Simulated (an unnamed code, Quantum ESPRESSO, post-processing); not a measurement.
Entries from a set of simulations; values are calculated unless marked as measured.

### Ballistic transmission: Sb chain with one atom pushed 1.0 Å aside at constant bond length

The cell holds 9 atoms: 9 Sb. Its edges and angles: a = 7.500 Å, b = 7.500 Å, c = 24.373 Å, α = 90.0°, β = 90.0°, γ = 90.0°. Regions: left lead, 4 atoms (4 Sb); channel, 1 atom (1 Sb); right lead, 4 atoms (4 Sb). Vacuum lies along a and b. The structure is stacked along c, and the current runs across the ab planes.

```
Sb
1.0
     7.50000    0.00000    0.00000
     0.00000    7.50000    0.00000
     0.00000    0.00000   24.37348
Sb
9
Direct
  0.50000 0.50000 0.00000
  0.50000 0.50000 0.11283
  0.50000 0.50000 0.22566
  0.50000 0.50000 0.33848
  0.63333 0.50000 0.44359
  0.50000 0.50000 0.54869
  0.50000 0.50000 0.66152
  0.50000 0.50000 0.77434
  0.50000 0.50000 0.88717
```

- method: plane-wave DFT, PBEsol, GBRV ultrasoft pseudopotentials (and 3 further levels or steps)
- program: Quantum ESPRESSO 7.5, the unnamed code and post-processing
- settings of one run: cutoff 34 Ry, smearing, Marzari-Vanderbilt smearing, smearing width 0.01 Ry, SCF threshold 1.00e-7 Ry, gbrv-pbesol-1.5 potentials, 1×1×3 k-mesh, mpi ranks 2, pools 1, omp threads 1
- notes: The geometry is as built, not relaxed, and the leads are short.
- conductance from T at the Fermi level, a cell (G₀ = 2e²/h): 2.90 G₀
- lead channels per spin: 3.00
- the same conductance by the unnamed code: 2.90 G₀

The junction conducts 2.90 G₀ a cell at the Fermi level (PBEsol, GBRV ultrasoft). At the Fermi level the junction passes 97 % of what the leads offer, nearly all.

Measured cost of this study's runs, whether or not they are used above (PBEsol, Sb, 9 atoms), on shared hosts:

| program | run | k-mesh | cutoff | hardware | wall time |
| --- | --- | --- | --- | --- | --- |
| unnamed code | SCF and transmission | 1×1×4 | 420 eV | 2 threads of Arm Neoverse V1 | 61 s |

Each time is that of one step. Some steps read the files of earlier runs, which need not all be listed here.

[Logs are printed without paths, hosts, clocks, repeated set-up lines and the standing remarks that a program may print on its own settings, such as how far it seeks lower states.]

[Hosts, paths, dates, database ids (printed as entryN), source tags and the programs' standing remarks are cut or masked in the printed files.]

[Maps of the electrostatic potential energy from the unnamed code leave out the sawtooth potential of an applied field or a dipole correction, so their vacuum need not be flat; planar profiles and work functions include it.]
